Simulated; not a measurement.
## What other settings do to the phonons of AgCl(001) slab, 2 layers

Which inputs matter for the phonons of AgCl(001) slab, 2 layers, and which break the run?

Program: an electronic-structure code. Level of theory: DFT LDA, scalar-relativistic, plane waves, PAW; PAW set soft_1. Results are calculated unless marked as measured.

**1. Set-up**

The cell holds 4 atoms: 2 Ag and 2 Cl. Cell: a = 3.502 Å, b = 3.502 Å, c = 31.139 Å, α = 90.0°, β = 90.0°, γ = 90.0°. Vacuum lies along c.

Coordinates:

```cif
data_structure
_symmetry_space_group_name_H-M 'P 1'
_symmetry_Int_Tables_number 1
_cell_length_a 3.5023
_cell_length_b 3.5023
_cell_length_c 31.1389
_cell_angle_alpha 90.000
_cell_angle_beta 90.000
_cell_angle_gamma 90.000
_cell_volume 381.96
loop_
_atom_site_label
_atom_site_type_symbol
_atom_site_fract_x
_atom_site_fract_y
_atom_site_fract_z
_atom_site_occupancy
Ag1 Ag 0.00000 0.00000 0.22859 1
Ag2 Ag 0.50000 0.50000 0.27801 1
Cl3 Cl 0.50000 0.50000 0.19435 1
Cl4 Cl 0.00000 0.00000 0.31225 1
```

**2. Linear response at the zone centre**

The cell comes from relaxations at this level that are not shown. The zone centre comes first: it holds the modes that light can see, as far as symmetry allows. The response to a homogeneous field gives the Born charges and the dielectric tensor.

Input file input.yaml:

```yaml
crystal:
  lattice:
    - [2.4765125079, 2.4765125079, 0.0]
    - [-2.4765125079, 2.4765125079, 0.0]
    - [0.0, 0.0, 31.138867113]
  atoms:
    - { symbol: Ag, position: [0.0, 0.0, 0.22859081] }
    - { symbol: Ag, position: [0.5, 0.5, 0.2780107932] }
    - { symbol: Cl, position: [0.5, 0.5, 0.1943477876] }
    - { symbol: Cl, position: [0.0, 0.0, 0.3122538156] }
  periodic: [true, true, false]
kpoints:
  mp_grid: { grid: [8, 8, 1] }
hamiltonian:
  xc: lda
  pseudopotentials: { kind: paw, paw: { folder: soft_1 }, xc_functional: pbe }
scf:
  occupations: { method: fixed }
output:
  eigenvalues: true
phonons:
  method: dfpt
  dielectric: true
```

Launch:

```sh
dft run input.yaml --threads 8 --pin off --max-ram 16384MiB --backend cpu --events-out ev --progress --plain --runs-dir out
```

Numbers of over 12 decimals in the logs are rounded to 6 here.

The program printed:

```text
Warning: phonons.dielectric: true without phonons.rigid_motions: the static dielectric tensor ε⁰ will be withheld (ε∞, Z* and the rows of modes are given); for a crystal or a slab, whose only rigid motions are the translations, set phonons.rigid_motions: translations
Warning: crystal.symmetry: narrowed to the stabiliser of the run's FFT grids — unitary ops 16 → 8. A phonons.method: dfpt run fills in the rows of the dynamical matrix that it does not solve by its symmetry operations, which is exact only for operations that map its FFT grids onto themselves: filled in by any other, the frequencies could depend on the order in which like atoms are typed, or, by more than the grids' own error, on where the crystal sits among the grids' points. Excluded: 8 operations. The run can therefore solve more perturbations, solve them on more k-points, or both, and cost more. [rest of the remark cut]
Engine: dft, aarch64-unknown-linux-gnu
Pseudopotentials: kind: paw
Pseudopotential: Ag, paw, valence charge 19, recommended cutoff 420 eV (normal), soft_1/Ag.paw
Pseudopotential: Cl, paw, valence charge 7, recommended cutoff 420 eV (normal), soft_1/Cl.paw
Functional definition: SPW92
  exchange = slater_x
  correlation = pw_c
Crystal: 4 atoms, lattice volume = 381.956 Å³
Basis set: ecut = 420 eV, 7429 PW (Γ), exchange–correlation on 48×48×432 points (8 copies of the dense FFT grid, shifted against one another)
Bands: 32, of which v1, the nominal top of the filled ones, is band 26 counted from 1 (25 counted from 0)
Symmetry: 16 space group operations
k-points: 21 of 64 (irreducible under 2 space group operations, time reversal used)
Non-local potential: Ag, projectors of the file, l = 0: 3, l = 1: 2, l = 2: 2, l = 3: 1
Non-local potential: Cl, projectors of the file, l = 0: 2, l = 1: 2, l = 2: 1
PAW form: soft (Blöchl's): semilocal exchange-correlation on the pseudo side does not see the compensation charge
PAW frozen core: Ag, regenerated for the run's functional, and the local potential with it (the file was generated under x = pbe(κ = 0.804, μ = 0.219515), c = pbe(β = 0.066725))
PAW frozen core: Cl, regenerated for the run's functional, and the local potential with it (the file was generated under x = pbe(κ = 0.804, μ = 0.219515), c = pbe(β = 0.066725))
PAW one-centre angular grid: Ag, 590 points (default); XC on 64 Gauss nodes
PAW one-centre angular grid: Cl, 110 points (default); XC on 64 Gauss nodes
Initial density: superposition of atomic densities (neutral atoms: chi_scale 0, normalization atom)
Initial wavefunctions: pseudopotential atomic-orbital guess
Functional: x = slater, c = lda
SCF iter   1: F=—  HF=-17006.234990 eV  |F-HF|=—  |Δ(HF+E_count)|=         —  Δρ=1.84e-2  dr2=2.30e0  ethr=3.10e-3  ⟨swp⟩=7.2  Hψ=3619  notcnv=0  defer=84
preconditioner: auto → Resta (q_TF=auto, 1.957 Å⁻¹)  ε∞=2.3  [insulator: Δε(μ)=0.967 eV  Ē_g=10.014 eV  n_scr=46 (ndim 8)  ℏωp=11.4 eV  f_vac=0.776  ε∞_Penn≈2.3  vacuum switching on, ρ_ref=7.3e-3 e/Å³]
SCF iter   2: F=—  HF=-17005.666017 eV  |F-HF|=—  |Δ(HF+E_count)|=   5.69e-1  Δρ=8.76e-3  dr2=2.16e-1  ethr=3.10e-3  ⟨swp⟩=4.8  Hψ=1834  notcnv=0  defer=83
SCF iter   3: F=—  HF=-17005.601223 eV  |F-HF|=—  |Δ(HF+E_count)|=   6.48e-2  Δρ=2.70e-3  dr2=2.35e-2  ethr=4.15e-4  ⟨swp⟩=4.1  Hψ=1646  notcnv=0  defer=84
SCF iter   4: F=—  HF=-17005.591750 eV  |F-HF|=—  |Δ(HF+E_count)|=   9.47e-3  Δρ=6.41e-4  dr2=1.03e-3  ethr=4.52e-5  ⟨swp⟩=3.2  Hψ=1181  notcnv=0  defer=84
SCF iter   5: F=—  HF=-17005.591519 eV  |F-HF|=—  |Δ(HF+E_count)|=   2.31e-4  Δρ=1.27e-4  dr2=9.14e-5  ethr=1.99e-6  ⟨swp⟩=3.4  Hψ=1582  notcnv=0  defer=84
SCF iter   6: F=—  HF=-17005.591501 eV  |F-HF|=—  |Δ(HF+E_count)|=   1.80e-5  Δρ=5.04e-5  dr2=9.37e-6  ethr=1.76e-7  ⟨swp⟩=3.0  Hψ=1272  notcnv=0  defer=84
SCF iter   7: F=—  HF=-17005.591514 eV  |F-HF|=—  |Δ(HF+E_count)|=   1.35e-5  Δρ=1.34e-5  dr2=7.91e-7  ethr=1.80e-8  ⟨swp⟩=3.3  Hψ=1494  notcnv=0  defer=84
SCF iter   8: F=—  HF=-17005.591635 eV  |F-HF|=—  |Δ(HF+E_count)|=   1.21e-4  Δρ=3.13e-6  dr2=4.80e-8  ethr=1.52e-9  ⟨swp⟩=3.5  Hψ=1391  notcnv=0  defer=84
SCF iter   9: F=—  HF=-17005.591635 eV  |F-HF|=—  |Δ(HF+E_count)|=   4.23e-8  Δρ=1.48e-6  dr2=5.91e-9  ethr=9.22e-11  ⟨swp⟩=3.1  Hψ=1459  notcnv=0  defer=84
SCF iter  10: F=—  HF=-17005.591635 eV  |F-HF|=—  |Δ(HF+E_count)|=   1.82e-9  Δρ=2.68e-7  dr2=2.22e-10  ethr=1.14e-11  ⟨swp⟩=3.6  Hψ=1542  notcnv=0  defer=84
SCF iter  11: F=-17005.591635 eV  HF=-17005.591635 eV  |F-HF|=1.35e-10  |Δ(HF+E_count)|=  2.91e-11  Δρ=5.42e-8  dr2=6.92e-12  ethr=1.00e-12  ⟨swp⟩=32.0  Hψ=8009  notcnv=0
SCF 1 converged in 11 iterations: F = -17005.591635 eV  dr2 = 6.92e-12
  greatest PAW one-centre occupation: 1.001 electrons in one spin orbital (limit 2), on the Ag atom at site 1 (counted from 0), in its partial waves of l = 0
DFPT response loops at Γ: preconditioner auto → none (the input reference at scf.mixing.eps_inf says where Resta's filter doesn't serve); β = 0.50; Broyden in place of MSR1
── the response to a field inside a basis, on 10×10×1 k-points: an SCF that follows is theirs, and a resumed run solves both again ──
Bands: 27, of which v1, the nominal top of the filled ones, is band 26 counted from 1 (25 counted from 0)
k-points: 15 of 100 (irreducible under 8 space group operations)
Initial density: handed on by an earlier stage of this run
Initial wavefunctions: pseudopotential atomic-orbital guess (no wavefunctions were taken with the density)
Eigensolver: Dense (15 Hₖ)
SCF iter   1: F=—  HF=-17005.564690 eV  |F-HF|=—  |Δ(HF+E_count)|=         —  Δρ=1.38e-4  dr2=1.40e-5  ethr=1.00e-1
preconditioner: auto → Resta (q_TF=auto, 1.957 Å⁻¹)  ε∞=3.5  [insulator: Δε(μ)=1.526 eV  Ē_g=7.147 eV  n_scr=46 (ndim 8)  ℏωp=11.4 eV  f_vac=0.779  ε∞_Penn≈3.5  vacuum switching on, ρ_ref=3.7e-3 e/Å³]
SCF iter   2: F=—  HF=-17005.564692 eV  |F-HF|=—  |Δ(HF+E_count)|=   2.42e-6  Δρ=6.88e-5  dr2=3.13e-6  ethr=2.70e-8
SCF iter   3: F=—  HF=-17005.564694 eV  |F-HF|=—  |Δ(HF+E_count)|=   1.27e-6  Δρ=1.66e-5  dr2=6.27e-7  ethr=6.03e-9
SCF iter   4: F=-17005.564694 eV  HF=-17005.564694 eV  |F-HF|=4.69e-9  |Δ(HF+E_count)|=   1.10e-7  Δρ=1.65e-6  dr2=1.28e-8  ethr=1.21e-9
SCF 1 converged in 4 iterations: F = -17005.564694 eV  dr2 = 1.28e-8
  greatest PAW one-centre occupation: 1.000 electrons in one spin orbital (limit 2), on the Ag atom at site 1 (counted from 0), in its partial waves of l = 0
DFPT response loops at Γ: mixed as the last ones told, above
SCF converged after 11 iterations
Free energy (F): -17005.591635 eV
Harris-Foulkes:  -17005.591635 eV  (|F-HF|=1.35e-10)
Internal energy: -17005.591635 eV  (E = F + TS)
E sigma→0 (E₀):  -17005.591635 eV
Fermi energy:    -6.833551 eV
--- Per-component energies (eV) ---
  E_band       = -1498.481052
  E_kinetic    = 1242.937301
  E_local      = -132190.629576  (includes V_loc(G=0)·N_el)
  E_nonlocal   = 147.529757
  E_hartree    = 65474.811714
  E_xc         = -526.121133
  E_vxc        = -630.894699  (∫ρ·V_xc dr)
  E_paw        = -8901.008064  (= ΣΔE_a)
  E_vpaw       = -1017.048384  (= ΣTr[D̂ρ^β])
  E_aug_tail   = 0.000938  (compensation charges beyond the density's cutoff)
  E_ewald      = 57745.056830
  E_core_change = 1.830600  (= ΣΔE_core)
  E_smearing   = -0.000000  (= −TS)
  E_closure    = 0.000000  (closes the sum)
  Σ components = -17005.591635   (vs F -17005.591635, Δ=0.00e0)
--- Band table (eV; the first three rows and the last of 21) ---
  k-point 0: bands = [... 22 lower, -8.5960, -7.2037, -7.0934, -7.0934, -5.4491, -3.1140, -0.5680 (-0.5682°), -0.3190 (-0.3241°), ... 2 higher]
  k-point 1: bands = [... 22 lower, -7.8390, -7.4785, -7.2616, -7.1401, -5.1216, -2.5100, -0.2752 (-0.2762°), -0.2239 (-0.2266°), ... 2 higher]
  k-point 2: bands = [... 22 lower, -8.1687, -7.4611, -7.2083, -7.1790, -4.4962, -1.2717, -0.5375 (-0.5375°), 0.2314 (0.2302°), ... 2 higher]
  k-point 20: bands = [... 22 lower, -7.2275, -7.2275, -7.1486, -7.1486, -3.4569, -3.4569, -1.1762, -1.1762, ... 2 higher]
  ° read free of the cell's end (the report's vacuum.weakly_bound_levels)
--- Phonons (Γ-DFPT): 8 representative perturbations + reference, on 21 of 64 k-points (Σ response iterations 37) ---
  ASR residual: 7.533e-5 → 0.000e0 eV/Å²; symmetrization residual: 1.175e-5 eV/Å²
  The last average, over the group as it would stand without the narrowing to the FFT grids, took up to 3.887e-6 eV/Å² of the zone centre's force constants
  ASR residual per site (eV/Å²): 7.53e-5 6.72e-5 1.60e-5 2.43e-5
  Γ frequencies (cm⁻¹): 0.00 0.00 0.00 39.77 39.77 82.06 90.79 90.79 134.94 134.94 194.85 209.60
  ε∞ (high-frequency dielectric tensor):
        1.918104    -0.000000     0.000000
       -0.000000     1.918104     0.000000
        0.000000     0.000000     1.159929
  α∞ (the layer's polarisability for a field applied outside it; Å, Gaussian; ε∞ is over the cell's 31.139 Å):
        2.275017    -0.000000     0.000000
       -0.000000     2.275017     0.000000
        0.000000     0.000000     0.396296
  ε⁰ (static dielectric tensor): not given — the deck does not say what the cell's rigid motions are, and on a molecule in a box or a wire the rigid rotations would enter the sum over the modes at Γ. For a crystal or a slab, whose only rigid motions are the translations, set phonons.rigid_motions: translations.
  Born effective charges Z* (e; rows j = field, columns β = displacement):
    site 0:
         1.43278    0.00000   -0.00000
        -0.00000    1.43278    0.00000
         0.00000   -0.00000    0.21727
    site 1:
         1.43278    0.00000    0.00000
        -0.00000    1.43278   -0.00000
        -0.00000    0.00000    0.21727
    site 2:
        -1.43278    0.00000    0.00000
        -0.00000   -1.43278    0.00000
         0.00000   -0.00000   -0.21727
    site 3:
        -1.43278   -0.00000   -0.00000
         0.00000   -1.43278    0.00000
        -0.00000   -0.00000   -0.21727
  Z* charge neutrality: 3.380e-3 e pre-enforcement
  solved inside a basis spanned on kpoints, on 10×10×1 k-points, its susceptibility summed on 12×12×1: ε∞ is read to err by 4.0e-3, Z* by 2.1e-2 e (field_mesh: kpoints solves on kpoints); Z* is corrected for what the basis lacks
  optical modes at Γ without the LO–TO term, one row a degenerate level:
      ω (cm⁻¹)  modes    IR ((D/Å)²/amu)
         39.77      2             0.0000
         82.06      1             0.0000
         90.79      2             7.1003
        134.94      2             0.0000
        194.85      1             0.0816
        209.60      1             0.0000
```

The job ended after 63 s (8 threads of Arm Neoverse V1, shared host; peak memory 1.7 GiB).

The column dr2 measures how far the density is from self-consistency, as an energy; F and HF (Harris–Foulkes) agree once it is small.

Numbers from this step:

```yaml
gap_on_the_k_mesh: 1.384 eV
sum_rule_residual_before_enforcement: 7.53e-5 eV/Å²
miss_of_the_charge_sum_rule: 0.003380 e
estimated_error_of_the_dielectric_tensor: 0.003963
estimated_error_of_the_born_charges: 0.02095 e
point_group: 4/mmm
area_per_atom: 3.067 Å²
highest_optical_mode_at_the_zone_centre_no_lo_to_term: 209.6 cm⁻¹
lowest_optical_zone_centre_mode: 39.77 cm⁻¹
largest_born_charge_third_of_the_trace: 1.028 e
```

Without the LO-TO term. Patterns of degenerate modes are one choice out of their space. The modes at Γ (shares of kinetic energy by element, %):

```
mode  frequency (cm⁻¹)  symmetry  Ag %  Cl %
   1               0.0  acoustic    75    25
   2               0.0  acoustic    75    25
   3               0.0  acoustic    75    25
   4              39.8        Eg    58    42
   5              39.8        Eg    58    42
   6              82.1       A1g    97     3
   7              90.8        Eu    25    75
   8              90.8        Eu    25    75
   9             134.9        Eg    42    58
  10             134.9        Eg    42    58
  11             194.8       A2u    25    75
  12             209.6       A1g     3    97
```

Displacements in mode 5 (39.8 cm⁻¹), the largest set to 1:
```
Ag1 -0.02  0.68  0.00
Ag2  0.02 -0.68  0.00
Cl3 -0.03  1.00  0.00
Cl4  0.03 -1.00  0.00
```

Displacements in mode 7 (90.8 cm⁻¹), the largest set to 1:
```
Ag1  0.00 -0.33  0.00
Ag2  0.00 -0.33  0.00
Cl3  0.00  1.00  0.00
Cl4  0.00  1.00  0.00
```

Before it was imposed, the acoustic sum rule was missed by 7.5e-5 eV/Å² and the charge sum rule by 0.0034 e. Small misses are needed for a sound result but don't prove that mesh and cutoff are converged. The lowest optical mode is real, 39.8 cm⁻¹.

**3. The dispersion**

Stability and thermal properties need the whole zone. Linear response on a 4×4×1 q mesh gives force constants as far as a supercell of that size would.

Changes to input.yaml since step 2:

```diff
@@ -22,2 +22,7 @@
   method: dfpt
-  dielectric: true
+  dielectric: false
+  qmesh: [4, 4, 1]
+  temperatures: { t_max: 1000, t_step: 50 }
+  qpath:
+    path: [[0.0, 0.0, 0.0], [0.0, 0.5, 0.0], [0.5, 0.5, 0.0], [0.0, 0.0, 0.0]]
+    npoints: 10
```

The program printed:

```text
[...]
Crystal: 4 atoms, lattice volume = 381.956 Å³
Basis set: ecut = 420 eV, 7429 PW (Γ), exchange–correlation on 48×48×432 points (8 copies of the dense FFT grid, shifted against one another)
Bands: 32, of which v1, the nominal top of the filled ones, is band 26 counted from 1 (25 counted from 0)
Symmetry: 16 space group operations
k-points: 15 of 64 (irreducible under 8 space group operations)
[...]
SCF iter   1: F=—  HF=-17006.233949 eV  |F-HF|=—  |Δ(HF+E_count)|=         —  Δρ=1.84e-2  dr2=2.29e0  ethr=3.10e-3  ⟨swp⟩=7.3  Hψ=2605  notcnv=0  defer=60
[...]
SCF iter  11: F=-17005.591635 eV  HF=-17005.591635 eV  |F-HF|=1.46e-11  |Δ(HF+E_count)|=  1.16e-10  Δρ=1.76e-8  dr2=1.04e-12  ethr=1.00e-12  ⟨swp⟩=29.3  Hψ=5868  notcnv=0
SCF 1 converged in 11 iterations: F = -17005.591635 eV  dr2 = 1.04e-12
[...]
NSCF: frozen V_eff on 15 k-points
[...]
DFPT response loops at q = (0, 0, 0) (fractional): preconditioner auto → none (the input reference at scf.mixing.eps_inf says where Resta's filter doesn't serve); β = 0.50; Broyden in place of MSR1
[...]
SCF converged after 11 iterations
Free energy (F): -17005.591635 eV
[...]
Internal energy: -17005.591635 eV  (E = F + TS)
E sigma→0 (E₀):  -17005.591635 eV
Fermi energy:    -6.833550 eV
[...]
--- Band table (eV; the first three rows and the last of 15) ---
  k-point 0: bands = [... 22 lower, -8.5960, -7.2037, -7.0934, -7.0934, -5.4491, -3.1140, -0.5680 (-0.5682°), -0.3190 (-0.3241°), ... 2 higher]
  k-point 1: bands = [... 22 lower, -7.8390, -7.4785, -7.2616, -7.1401, -5.1216, -2.5100, -0.2752 (-0.2762°), -0.2239 (-0.2266°), ... 2 higher]
  k-point 2: bands = [... 22 lower, -8.1687, -7.4611, -7.2083, -7.1790, -4.4962, -1.2717, -0.5375 (-0.5375°), 0.2314 (0.2302°), ... 2 higher]
  k-point 14: bands = [... 22 lower, -7.2275, -7.2275, -7.1486, -7.1486, -3.4569, -3.4569, -1.1762, -1.1762, ... 2 higher]
  ° read free of the cell's end (the report's vacuum.weakly_bound_levels)
--- Phonons (Γ-DFPT): 8 representative perturbations + reference (Σ response iterations 38) ---
  ASR residual: 1.436e-5 → 0.000e0 eV/Å²; symmetrization residual: 6.591e-6 eV/Å²
[...]
ASR residual per site (eV/Å²): 1.18e-5 9.71e-6 1.35e-5 1.44e-5
[...]
--- Phonons (arbitrary-q DFPT): 6 irreducible q on the 4×4×1 mesh ---
  q = [0.0000, 0.0000, 0.0000] (star 1, of the zone-centre solve; hermiticity 2.83e-6, symmetrization 5.10e-12, taken by the last average 5.32e-7): -0.00 -0.00 0.00 39.77 39.77 82.06 90.79 90.79 134.94 134.94 194.85 209.60
  q = [0.0000, 0.2500, 0.0000] (star 4, 8 solved perturbations in 416 linear systems a pass and spin channel, the states on 64 of 64 k-point pairs; hermiticity 3.44e-6, symmetrization 4.62e-10, taken by the last average 9.10e-7): -21.21 -20.63 19.68 51.52 58.60 63.21 70.73 109.97 168.09 181.46 201.46 207.97
[...]
q = [0.2500, 0.2500, 0.0000] (star 4, 12 solved perturbations on 36 of 64 k-point pairs; hermiticity 5.35e-6, symmetrization 5.25e-10, taken by the last average 1.13e-6): 29.98 31.90 54.88 59.44 62.61 70.39 138.35 152.54 165.08 168.13 189.57 203.54
[...]
sum rule: each row above includes the acoustic sum rule's correction from the zone centre's row sums; it moved no ω² by more than (0.33 cm⁻¹)²
  mesh force constants: q→R imaginary residual 4.36e-18; ASR residual 1.436e-5 → 0.000e0 eV/Å²; symmetrization residual 8.882e-16 eV/Å²
  interpolated dispersion: 31 rows × 12 modes
  density of states and harmonic sums: on the 20×20×1 q-mesh, interpolated from the force constants of a 4×4×1 supercell (no non-analytic term)
  largest difference from the sums on the solved wave vectors: F 1.56e-1 eV, S 1.97e-4 and C_V 4.24e-5 eV/K
  zero-point energy: 0.077753 eV/cell   skipped modes (ω ≤ 0): 35, of them read as no rigid motion or as one in doubt: 32 (4.500e-1 modes/cell left out, lowest -73.40 cm⁻¹)   left out of the sums: 3.81e-2 of the cell's modes: C_V's classical limit lies that fraction below 3 k_B per atom; for a crystal, a wire or a layer, F and S can be off by more, and a phonons.interpolated_qmesh denser along its periods is the remedy for the sampling
```

Elapsed: 6.1 min, on 8 threads; peak memory 2.3 GiB.

This step gave:

```yaml
sum_rule_residual_before_enforcement: 1.44e-5 eV/Å²
lowest_frequency_on_the_path: -73.40 cm⁻¹
highest_frequency_on_the_path_or_at_a_solved_wavevector: 212.3 cm⁻¹
lowest_mode_on_the_q_mesh_acoustic_modes_at_gamma_apart: -73.4 cm⁻¹
```

Frequencies (cm⁻¹) solved at each irreducible wavevector; negative means imaginary. Frequencies by wavevector, by row:

```
q in reciprocal lattice units  star  mode 1  mode 2  mode 3  mode 4  mode 10  mode 11  mode 12
                        0 0 0     1       0       0       0    39.8    134.9    194.8    209.6
                     0 0.25 0     4   -21.2   -20.6    19.7    51.5    181.5    201.5      208
                     0 -0.5 0     2   -73.4   -73.4    45.6    45.6      198    212.2    212.2
                  0.25 0.25 0     4      30    31.9    54.9    59.4    168.1    189.6    203.5
                  0.25 -0.5 0     4    40.1    40.1    49.2    49.2    186.2    202.4    202.4
                  -0.5 -0.5 0     1      35      35    56.7    56.7    175.5    195.6    195.6
```

Symmetry leaves 6 wavevectors to solve. The lowest mode among them, the acoustic zeros apart, lies at q = (0, -0.5, 0) and is imaginary, 73.4i cm⁻¹, so the energy falls along it.

(Part 1 of 2 ends here.)

[Logs are printed without paths, hosts, clocks, repeated set-up lines and the standing remarks that a program may print on its own settings, such as how far it seeks lower states.]

[Hosts, paths, dates, database ids (printed as entryN), source tags and the programs' standing remarks are cut or masked in the printed files.]
